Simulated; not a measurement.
# NiTe2 (P-3m1): electron–phonon coupling and resistivity, part 2 of 3

The plan: relax NiTe2 (P-3m1), check its phonons, and, if the lattice is stable, compute its Eliashberg function and ρ(T).

DFT PBEsol, scalar-relativistic, plane waves, PAW.

So far. Step 2 (Relaxing cell and atoms): The largest force is now 0.0028 eV/Å and the largest stress component 0.041 GPa. Step 3 (Tight relaxation): The largest force is now 1.5e-5 eV/Å and the largest stress component 2.1e-4 GPa, small enough for phonons. The relaxed cell has a = 3.836, c = 5.133 Å (conventional setting).

**4. Lattice stability: q 2×2×2, k 6×6×4**

Before any scattering is computed, the phonons show whether the structure is a minimum.

input.yaml reads:

```yaml
crystal:
  lattice:
    - [3.8360011794, 0.0, 0.0]
    - [-1.9180005897, 3.3220744703, 0.0]
    - [0.0, 0.0, 5.1331936517]
  atoms:
    - { symbol: Ni, position: [0.0, 0.0, 0.0] }
    - { symbol: Te, position: [0.3333333333, 0.6666666667, 0.2514715731] }
    - { symbol: Te, position: [0.6666666667, 0.3333333333, 0.7485284269] }
kpoints:
  mp_grid: { grid: [6, 6, 4] }
hamiltonian:
  xc: pbesol
scf:
  occupations: { method: methfessel_paxton, width: 0.2 }
output:
  eigenvalues: true
phonons:
  method: dfpt
  qmesh: [2, 2, 2]
  temperatures: { t_max: 1000, t_step: 50 }
  qpath:
    path:
      - [[0.0, 0.0, 0.0], [0.5, 0.0, 0.0], [0.33333333, 0.33333333, 0.0], [0.0, 0.0, 0.0], [0.0, 0.0, 0.5], [0.5, 0.0, 0.5], [0.33333333, 0.33333333, 0.5], [0.0, 0.0, 0.5]]
      - [[0.5, 0.0, 0.5], [0.5, 0.0, 0.0]]
      - [[0.33333333, 0.33333333, 0.5], [0.33333333, 0.33333333, 0.0]]
    npoints: 10
```

On the command line:

```bash
dft run input.yaml --threads 8 --pin off --max-ram 16384MiB --backend cpu --events-out ev --progress --plain --runs-dir out
```

Numbers of over 12 decimals in the logs are rounded to 6 here.

The program printed:

```text
Warning: phonons: the dynamical matrix that this run interpolates holds no multipole term above the dipole-dipole one, and a site of this crystal is no centre of inversion, so its interpolated transverse optical and acoustic branches and sound speeds can stay off near Gamma, and the density of states and the thermodynamics with them. What a run solves at a wave vector of phonons.qpoints, Gamma apart, where the deck admits one, is free of this, and under fd what a larger phonons.supercell samples
[...]
Crystal: 3 atoms, lattice volume = 65.415 Å³
Basis set: ecut = 420 eV, 1277 PW (Γ), exchange–correlation on 54×54×72 points (8 copies of the dense FFT grid, shifted against one another)
Bands: 30, of which v1, the nominal top of the filled ones, is band 25 counted from 1 (24 counted from 0)
Symmetry: 12 space group operations
k-points: 24 of 144
[...]
SCF iter   1: F=—  HF=-19608.799959 eV  |F-HF|=—  |Δ(HF+E_count)|=         —  Δρ=1.55e-2  dr2=1.07e-1  ethr=1.77e-3  ⟨swp⟩=5.8  Hψ=2884  notcnv=0
[...]
SCF iter  11: F=-19608.789088 eV  HF=-19608.789088 eV  |F-HF|=3.64e-12  |Δ(HF+E_count)|=  2.91e-11  S|Δr|=    0.00e0  Δρ=1.18e-7  dr2=6.48e-12  ethr=1.00e-12  ⟨swp⟩=6.6  Hψ=3832  notcnv=0
SCF 1 converged in 11 iterations: F = -19608.789088 eV  dr2 = 6.48e-12
[...]
SCF iter   1: F=—  HF=-19608.789083 eV  |F-HF|=—  |Δ(HF+E_count)|=         —  Δρ=4.26e-7  dr2=1.84e-10  ethr=8.92e-8  ⟨swp⟩=3.8  Hψ=4933  notcnv=0
eigensolver tolerance schedule: the retry pair's looser diagonalisation over-reported the residual by 242539.90 of it (diagonalisation noise at an unbounded share of the residual, at the tolerance the schedule requests for it); recorded, not acted on — ethr = c·dr2/N_el stays at c = 1.0e-1
[...]
SCF iter   2: F=—  HF=-19608.789088 eV  |F-HF|=—  |Δ(HF+E_count)|=   4.27e-6  S|Δr|=    0.00e0  Δρ=2.62e-7  dr2=2.53e-11  ethr=1.00e-12  ⟨swp⟩=3.9  Hψ=1999  notcnv=0
[...]
SCF iter   4: F=-19608.789088 eV  HF=-19608.789088 eV  |F-HF|=3.64e-12  |Δ(HF+E_count)|=  3.64e-12  S|Δr|=    0.00e0  Δρ=6.35e-8  dr2=3.43e-12  ethr=1.00e-12  ⟨swp⟩=2.0  Hψ=1415  notcnv=0
SCF 2 converged in 4 iterations: F = -19608.789088 eV  dr2 = 3.43e-12
phonons: the bands overlap, so this run is a metal and interpolates without the dipole-dipole term. If the crystal is really an insulator or semiconductor, its LO-TO splitting is missing
NSCF: frozen V_eff on 24 k-points
WARN: eigensolver did not converge (k=8): 1 band(s) unlocked after 20 sweeps at ethr=1.58e-12 eV (storage-precision floor; scheduled 1.00e-12 eV) (lowest unlocked band 29, counted from 0; max residual 5.49e-6 eV among the unlocked bands, 5.49e-6 eV over every band; other slots of this pass that fall short are told together in one closing line; warning suppressed until the next SCF loop or pass starts)
[...]
DFPT response loops at q = (0, 0, 0) (fractional): preconditioner auto → Kerker (q_TF=auto, 2.609 Å⁻¹) (partly filled bands, converged f_vac=0.008); β = 1.00, the filter's whole step (`scf.mixing.beta` (0.50) is not read by the response loops under this deck's `scf.mixing.preconditioner`; to damp them name `kerker` or `kerker_dos`, under which they read `scf.mixing.beta`, and type it under 1.00, their step now; both keys bind the ground state too); Broyden in place of MSR1
[...]
SCF converged after 11 iterations
Stability not checked: this state was not tested for a lower state beside it, because cold or Methfessel-Paxton smearing, or corrected tetrahedra, fill the levels in a way that the test cannot read (fill_not_monotonic; see scf.lower_state_search)
Free energy (F): -19608.789088 eV
[...]
Internal energy: -19608.791555 eV  (E = F + TS)
E sigma→0 (E₀):  -19608.789704 eV
Entropy (-TS):   0.002467 eV (0.822 meV/atom)
Fermi energy:    12.994748 eV
[...]
--- Band table (eV; the first three rows and the last of 24) ---
  k-point 0: bands = [... 21 lower, 11.2365, 13.1928, 13.1928, 13.8155, 13.8155, 15.4915, 16.2814, 18.4411, ... 1 higher]
  k-point 1: bands = [... 21 lower, 11.2436, 12.8177, 12.8177, 14.0632, 14.2884, 14.2884, 16.7104, 18.7198, ... 1 higher]
  k-point 2: bands = [... 21 lower, 11.2073, 12.2913, 12.5746, 12.5746, 14.6560, 14.6560, 17.5159, 18.2091, ... 1 higher]
  k-point 23: bands = [... 21 lower, 10.3713, 10.8754, 11.1550, 11.1550, 15.2977, 15.2977, 20.0386, 20.0386, ... 1 higher]
--- Phonons (Γ-DFPT): 4 representative perturbations + reference (Σ response iterations 14) ---
  ASR residual: 8.531e-5 → 0.000e0 eV/Å²; symmetrization residual: 3.595e-6 eV/Å²
  ASR residual per site (eV/Å²): 5.05e-5 8.53e-5 8.53e-5
  Γ frequencies (cm⁻¹): 0.00 0.00 0.00 98.44 98.44 157.78 208.20 227.42 227.42
--- Phonons (arbitrary-q DFPT): 4 irreducible q on the 2×2×2 mesh ---
  q = [0.0000, 0.0000, 0.0000] (star 1, of the zone-centre solve; hermiticity 7.92e-7, symmetrization 5.32e-12): -0.00 -0.00 0.00 98.44 98.44 157.78 208.20 227.42 227.42
  q = [0.0000, 0.0000, -0.5000] (star 1, 4 solved perturbations in 142 linear systems a pass and spin channel, the states on 47 of 144 k-point pairs; hermiticity 4.39e-5, symmetrization 8.60e-6): 34.54 34.54 68.52 102.87 102.87 138.30 199.60 221.69 221.69
  q = [0.0000, -0.5000, 0.0000] (star 3, 6 solved perturbations on 47 of 144 k-point pairs; hermiticity 1.44e-6, symmetrization 2.11e-13): 79.67 83.27 95.23 102.43 113.34 140.31 197.35 214.70 223.29
[...]
sum rule: each row above includes the acoustic sum rule's correction from the zone centre's row sums; it moved no ω² by more than (0.48 cm⁻¹)²
  mesh force constants: q→R imaginary residual 2.26e-17; ASR residual 8.531e-5 → 0.000e0 eV/Å²; symmetrization residual 1.421e-14 eV/Å²
  interpolated dispersion: 93 rows × 9 modes
  density of states and harmonic sums: on the 20×20×12 q-mesh, interpolated from the force constants of a 2×2×2 supercell (no non-analytic term)
  largest difference from the sums on the solved wave vectors: F 9.03e-2 eV, S 1.23e-4 and C_V 3.23e-5 eV/K
  zero-point energy: 0.075427 eV/cell   skipped modes (ω ≤ 0): 3   left out of the sums: 6.94e-5 of the cell's modes: C_V's classical limit lies that fraction below 3 k_B per atom; for a crystal, a wire or a layer, F and S can be off by more, and a phonons.interpolated_qmesh denser along its periods is the remedy for the sampling
```

Wall time 32 s (8 threads of Arm Neoverse V1, shared host); peak memory 0.72 GiB; 4 min of CPU time.

The column dr2 measures how far the density is from self-consistency, as an energy; F and HF (Harris–Foulkes) agree once it is small.

This step gave:

```
zero point energy                                                              : 0.07543 eV/cell
share of imaginary modes in the plain interpolation between solved wavevectors : 0
highest frequency, solved or plainly interpolated                              : 227.4 cm⁻¹
Debye temperature (second moment)                                              : 276 K
```

Solved on the 2×2×2 mesh alone; all other wavevectors are interpolated. The phonon branches at the labelled points (cm⁻¹):

```csv
point,branch 1,branch 2,branch 3,branch 4,branch 5,branch 6,branch 7,branch 8,branch 9
Γ,0,0,0,98,98,158,208,227,227
halfway,48,50,85,104,116,138,201,221,226
M,80,83,95,102,113,140,197,215,223
halfway,85,91,94,100,115,136,197,216,222
K,90,90,95,111,111,132,196,219,219
halfway,54,62,89,109,116,134,200,221,224
Γ,0,0,0,98,98,158,208,227,227
halfway,24,24,45,101,101,149,204,225,225
A,34,34,68,103,103,138,200,222,222
halfway,40,54,82,98,124,137,199,222,225
L,68,70,78,95,133,148,200,222,226
halfway,69,85,89,98,128,144,199,222,224
H,76,93,93,117,117,136,198,222,222
halfway,47,57,87,103,123,138,200,222,225
A,34,34,68,103,103,138,200,222,222
jump to L,68,70,78,95,133,148,200,222,226
halfway,74,78,91,93,124,144,199,219,224
M,80,83,95,102,113,140,197,215,223
jump to H,76,93,93,117,117,136,198,222,222
halfway,85,92,92,113,113,134,197,220,220
K,90,90,95,111,111,132,196,219,219
```

The phonon branches as a text plot (rows in cm⁻¹):

```
    223 |********************************************************
    213 |     ******                                      **
    204 |*****           ********************    *********
    194 |     ***********                    ****         *******
    185 |
    175 |
    166 |
    156 |**                *****
    147 |  *                    *       *****          ***
    137 |   ********  ** **      ******* **  **********   ******
    128 |           **  *             ***  **          ***      *
    118 |   **** ***    ***         **       ********     ****
    109 |  * ** *   ********       *         *  **   **       ***
     99 |**** ******** **  ************ *****   ********  **
     90 |    *    *****  *             **   ****  *     *** *****
     81 |   *  ****   **  *           *  **** * *  *   *******
     71 |     *        **         ** *   ***** ***     ***
     62 |    *          **       *  *  ***       *  ***
     52 |  **            **     *    ***          ****
     43 |                 **       *  *            *  *
     33 | **                   * *****              ***
     24 |***               **  **
     14 |**                ** *
      5 |*                  **
         Γ      M   K        Γ    A       L   H       A|L  M|H  K
```

Lowest modes at the softest wavevector of the mesh. The modes at q = (0.000, 0.000, 0.500) (shares of kinetic energy by element, %):

```csv
mode,frequency (cm⁻¹),Ni %,Te %
1,34.5,17,83
2,34.5,17,83
3,68.5,17,83
4,102.9,0,100
5,102.9,0,100
6,138.3,0,100
```

Displacements in mode 1 (34.5 cm⁻¹), the largest set to 1, in the home cell (x, y, z of the real part, then of the imaginary part):
```
Ni1  0.50  0.96  0.00 -0.11  0.06  0.00
Te2  0.52  1.00  0.00 -0.11  0.06  0.00
Te3 -0.52 -1.00  0.00  0.11 -0.06  0.00
```

Displacements in mode 3 (68.5 cm⁻¹), the largest set to 1, in the home cell:
```
Ni1  0.00  0.00  0.93
Te2  0.00  0.00  1.00
Te3  0.00  0.00 -1.00
```

Among the solved wavevectors the lowest mode, translations apart, is 34.5 cm⁻¹, so these are real on this k mesh.

**5. Resistivity: q 2×2×2, k 6×6×4, scattering 8×8×8**

The cheapest meshes give a first estimate and the cost of a run.

input.yaml, as its differences from that of step 4:

```diff
@@ -27 +27,6 @@
     npoints: 10
+  electrical_resistivity:
+    mesh: [8, 8, 8]
+    temperatures: [20.0, 50.0, 80.0, 100.0, 150.0, 200.0, 273.0, 300.0, 400.0, 500.0, 600.0, 800.0]
+  superconductivity: { mesh: [8, 8, 8], eliashberg_equations: false }
+  electron_occupations: "off"
```

The program printed:

```text
[...]
Crystal: 3 atoms, lattice volume = 65.415 Å³
Basis set: ecut = 420 eV, 1277 PW (Γ), exchange–correlation on 54×54×72 points (8 copies of the dense FFT grid, shifted against one another)
Bands: 30, of which v1, the nominal top of the filled ones, is band 25 counted from 1 (24 counted from 0)
Symmetry: 12 space group operations
k-points: 24 of 144
[...]
SCF iter   1: F=—  HF=-19608.799959 eV  |F-HF|=—  |Δ(HF+E_count)|=         —  Δρ=1.55e-2  dr2=1.07e-1  ethr=1.77e-3  ⟨swp⟩=5.8  Hψ=2884  notcnv=0
[...]
SCF iter  11: F=-19608.789088 eV  HF=-19608.789088 eV  |F-HF|=3.64e-12  |Δ(HF+E_count)|=  2.91e-11  S|Δr|=    0.00e0  Δρ=1.18e-7  dr2=6.48e-12  ethr=1.00e-12  ⟨swp⟩=6.6  Hψ=3832  notcnv=0
SCF 1 converged in 11 iterations: F = -19608.789088 eV  dr2 = 6.48e-12
[...]
SCF iter   4: F=-19608.789088 eV  HF=-19608.789088 eV  |F-HF|=3.64e-12  |Δ(HF+E_count)|=  3.64e-12  S|Δr|=    0.00e0  Δρ=6.35e-8  dr2=3.43e-12  ethr=1.00e-12  ⟨swp⟩=2.0  Hψ=1415  notcnv=0
SCF 2 converged in 4 iterations: F = -19608.789088 eV  dr2 = 3.43e-12
[...]
SCF iter   1: F=—  HF=-19608.799959 eV  |F-HF|=—  |Δ(HF+E_count)|=         —  Δρ=1.55e-2  dr2=1.07e-1  ethr=1.77e-3  ⟨swp⟩=5.8  Hψ=2884  notcnv=0
[...]
SCF iter  11: F=-19608.789088 eV  HF=-19608.789088 eV  |F-HF|=3.64e-12  |Δ(HF+E_count)|=  2.91e-11  S|Δr|=    0.00e0  Δρ=1.18e-7  dr2=6.52e-12  ethr=1.00e-12  ⟨swp⟩=2.4  Hψ=2156  notcnv=0
SCF 3 converged in 11 iterations: F = -19608.789088 eV  dr2 = 6.52e-12
[...]
SCF converged after 11 iterations
[...]
Free energy (F): -19608.789088 eV
[...]
Internal energy: -19608.791555 eV  (E = F + TS)
E sigma→0 (E₀):  -19608.789704 eV
Entropy (-TS):   0.002467 eV (0.822 meV/atom)
Fermi energy:    12.994748 eV
[...]
--- Band table (eV; the first three rows and the last of 24) ---
  k-point 0: bands = [... 21 lower, 11.2365, 13.1928, 13.1928, 13.8155, 13.8155, 15.4915, 16.2814, 18.4411, ... 1 higher]
  k-point 1: bands = [... 21 lower, 11.2436, 12.8177, 12.8177, 14.0632, 14.2884, 14.2884, 16.7104, 18.7198, ... 1 higher]
  k-point 2: bands = [... 21 lower, 11.2073, 12.2913, 12.5746, 12.5746, 14.6560, 14.6560, 17.5159, 18.2091, ... 1 higher]
  k-point 23: bands = [... 21 lower, 10.3713, 10.8754, 11.1550, 11.1550, 15.2977, 15.2977, 20.0386, 20.0386, ... 1 higher]
[...]
ASR residual: 7.741e-5 → 0.000e0 eV/Å²; symmetrization residual: 1.327e-7 eV/Å²
  ASR residual per site (eV/Å²): 1.27e-5 7.74e-5 7.74e-5
  Γ frequencies (cm⁻¹): 0.00 0.00 0.00 98.44 98.44 157.78 208.20 227.42 227.42
--- Phonons (arbitrary-q DFPT): 4 irreducible q on the 2×2×2 mesh ---
[...]
interpolated dispersion: 93 rows × 9 modes
[...]
--- Electrical resistivity: potentials and phonons of a 2×2×2 supercell ---
  scattering by harmonic phonons alone, with no dipole-dipole term; scattering by other electrons, impurities, surfaces and spin disorder is left out, and so is spin–orbit coupling
  the resistivity is that of a variational response, whose dependence on the energy is improved iteratively
  at the Fermi level of each mesh (of a tensor a third of its trace):
           mesh   spin    states/(eV spin)  plasma energy (eV)         λ      λ_tr    ħω_log (meV)
          8×8×8                     0.8149              5.2424    0.4648    0.4792          10.722
          4×4×4                     0.6391              4.0462    0.3376    0.3684          11.202
  resistivity on the deck's mesh, µΩ·cm:
     T (K)       trace/3  mesh converged            xx            yy            zz    lowest order   relaxation time
     20.00     1.3116e-1              no     1.3468e-1     1.3468e-1     1.2410e-1       2.0539e-1         1.4923e-1
     50.00      1.6658e0              no      1.7350e0      1.7350e0      1.5276e0        1.9712e0          1.7209e0
     80.00      3.9012e0              no      4.0575e0      4.0575e0      3.5886e0        4.2809e0          3.9641e0
    100.00      5.4301e0              no      5.6419e0      5.6419e0      5.0065e0        5.8424e0          5.4920e0
    150.00      9.1605e0              no      9.5068e0      9.5068e0      8.4678e0        9.6772e0          9.2169e0
    200.00      1.2779e1              no      1.3260e1      1.3260e1      1.1817e1        1.3434e1          1.2831e1
    273.00      1.7960e1              no      1.8641e1      1.8641e1      1.6599e1        1.8844e1          1.8006e1
    300.00      1.9853e1              no      2.0608e1      2.0608e1      1.8342e1        2.0827e1          1.9896e1
    400.00      2.6784e1              no      2.7820e1      2.7820e1      2.4713e1        2.8089e1          2.6813e1
    500.00      3.3622e1              no      3.4947e1      3.4947e1      3.0971e1        3.5247e1          3.3628e1
    600.00      4.0353e1              no      4.1972e1      4.1972e1      3.7114e1        4.2330e1          4.0335e1
    800.00      5.3721e1              no      5.5953e1      5.5953e1      4.9256e1        5.6407e1          5.3633e1
  mean free path at 20 K (of a tensor a third of its trace): 1217 nm by what each carries, 959 by the Fermi surface alone
  Hall coefficient in a weak field at 20 K (a third of the trace): -6.109e-11 m³/C (how far it moves between the two finest meshes is not known); by each state's relaxation time: -5.736e-11 m³/C; by a constant relaxation time: 1.156e-11 m³/C
[...]
the resistivity times a path that all electrons share, by the Fermi surface of the deck's mesh alone (a third of the trace): 1.257e-15 Ω·m²
  not converged in the mesh (λ; λ_tr; the resistivity at 20 K by 34.30 %; the resistivity at 50 K by 39.84 %; the resistivity at 80 K by 43.17 %; the resistivity at 100 K by 45.33 %; the resistivity at 150 K by 50.11 %; the resistivity at 200 K by 54.52 %; the resistivity at 273 K by 58.75 %; the resistivity at 300 K by 59.41 %; the resistivity at 400 K by 60.87 %; the resistivity at 500 K by 63.08 %; the resistivity [...]
  vibrations of 8 cells: unjudged by the run; compare a larger repeat
  the changes of the potential over all sites missed a rigid shift's by 0.00 % (the site terms' by 0.03 %)
  between the force constants' wavevectors the phonons are obtained by Fourier interpolation alone: phonons.electron_occupations is off
--- Superconductivity: potentials and phonons of a 2×2×2 supercell ---
  pairing by harmonic phonons, in the closed forms alone; spin fluctuations are left out, and so is spin–orbit coupling
           mesh         λ    ħω_log (meV)  μ* declared at (meV)
          8×8×8    0.4648          10.722               13.685
          4×4×4    0.3376          11.202               14.249
  λ by the species' shares of the modes' patterns: Ni 0.0824, Te 0.3823
  transition temperature on the deck's mesh (K), isotropic and anisotropic, restricted to the Fermi surface (FSR) and over the full bandwidth (FBW), and the last with the density of states resolved in a narrower window:
        μ*   McMillan   Allen–Dynes      iso. FSR      iso. FBW    aniso. FSR    aniso. FBW  narrow window
      0.08      1.537         1.572             -             -             -             -              -
      0.10      1.113         1.136             -             -             -             -              -
      0.12      0.764         0.778             -             -             -             -              -
      0.13      0.617         0.628             -             -             -             -              -
      0.14      0.489         0.498             -             -             -             -              -
      0.16      0.287         0.292             -             -             -             -              -
      0.20      0.066         0.067             -             -             -             -              -
  not judged without the Eliashberg equations: between neighbouring meshes, the two finest first, λ moves by 27.36 %
  vibrations of 8 cells: unjudged by the run; compare a larger repeat
[...]
```

It took 57 s on 8 threads; peak memory 0.85 GiB.

This step gave:

* resistivity at 300 K: 19.85 μΩ cm, mean of the axes
* coupling constant λ: 0.4648
* density of states at the Fermi level: 0.8149 states/eV a spin and cell
* log mean phonon energy ħω_log: 10.72 meV
* transport coupling constant λ_tr: 0.4772, 0.4772, 0.4832 (xx, yy, zz)
* Drude plasma energy: 5.139, 5.139, 5.444 eV (xx, yy, zz)
* resistivity times mean free path: 12.91, 12.91, 11.89 × 10⁻¹⁶ Ω m² (xx, yy, zz)
* second-moment phonon energy ħω₂: 13.69 meV

The Eliashberg function α²F has structure finer than the step of the table below, so its rows give means over 1 meV, whole bins alone (the curve runs from 0.11 to 28.1 meV). Peaks (meV: height): α²F 11.8: 0.506, 12.7: 0.405, 14.4: 0.266, 17.1: 0.336, 24.8: 0.471, 27.9: 0.614; α²F tr 11.8: 0.586, 12.7: 0.404, 14.4: 0.280, 17.1: 0.359, 24.8: 0.513, 27.9: 0.618.

The Eliashberg function α²F by phonon energy; means over each step:

```csv
phonon energy (meV),α²F,α²F tr
1,1.7e-4,1.3e-4
2,0.00238,0.00169
3,0.0114,0.00950
4,0.0309,0.0294
5,0.0503,0.0495
6,0.0734,0.0736
7,0.106,0.109
8,0.132,0.134
9,0.157,0.160
10,0.156,0.169
11,0.176,0.198
12,0.328,0.354
13,0.284,0.276
14,0.139,0.136
15,0.188,0.190
16,0.0693,0.0670
17,0.196,0.207
18,0.0611,0.0587
19,0.0113,0.00787
20,7.6e-5,1.1e-5
21,0,0
22,0,0
23,0,0
24,0.0417,0.0477
25,0.198,0.219
26,0.00312,0.00306
27,0.142,0.169
```

Resistivity, by row:

```csv
T (K),ρ_xx (μΩ cm),ρ_yy,ρ_zz,"ρ by Ziman's lowest order, mean","ρ by relaxation times, mean",within 2 % of the coarser mesh
20,0.1347,0.1347,0.1241,0.2054,0.1492,no
50,1.735,1.735,1.528,1.971,1.721,no
80,4.058,4.058,3.589,4.281,3.964,no
100,5.642,5.642,5.007,5.842,5.492,no
150,9.507,9.507,8.468,9.677,9.217,no
200,13.26,13.26,11.82,13.43,12.83,no
273,18.64,18.64,16.6,18.84,18.01,no
300,20.61,20.61,18.34,20.83,19.9,no
400,27.82,27.82,24.71,28.09,26.81,no
500,34.95,34.95,30.97,35.25,33.63,no
600,41.97,41.97,37.11,42.33,40.33,no
800,55.95,55.95,49.26,56.41,53.63,no
```

Some states were left unconverged by the eigensolver. By its own test the run is not converged in the mesh. λ = 0.465 and 19.9 μΩ cm at 300 K. The run's own test puts 59 % between its two finest meshes on the component of the resistivity at 300 K that moves most, so it is not converged. By the run's own test λ moves by 27 % between its two finest scattering meshes.

(Continued in part 3 of 3.)

[Logs are printed without paths, hosts, clocks, repeated set-up lines and the standing remarks that a program may print on its own settings, such as how far it seeks lower states.]

[Hosts, paths, dates, database ids (printed as entryN), source tags and the programs' standing remarks are cut or masked in the printed files.]
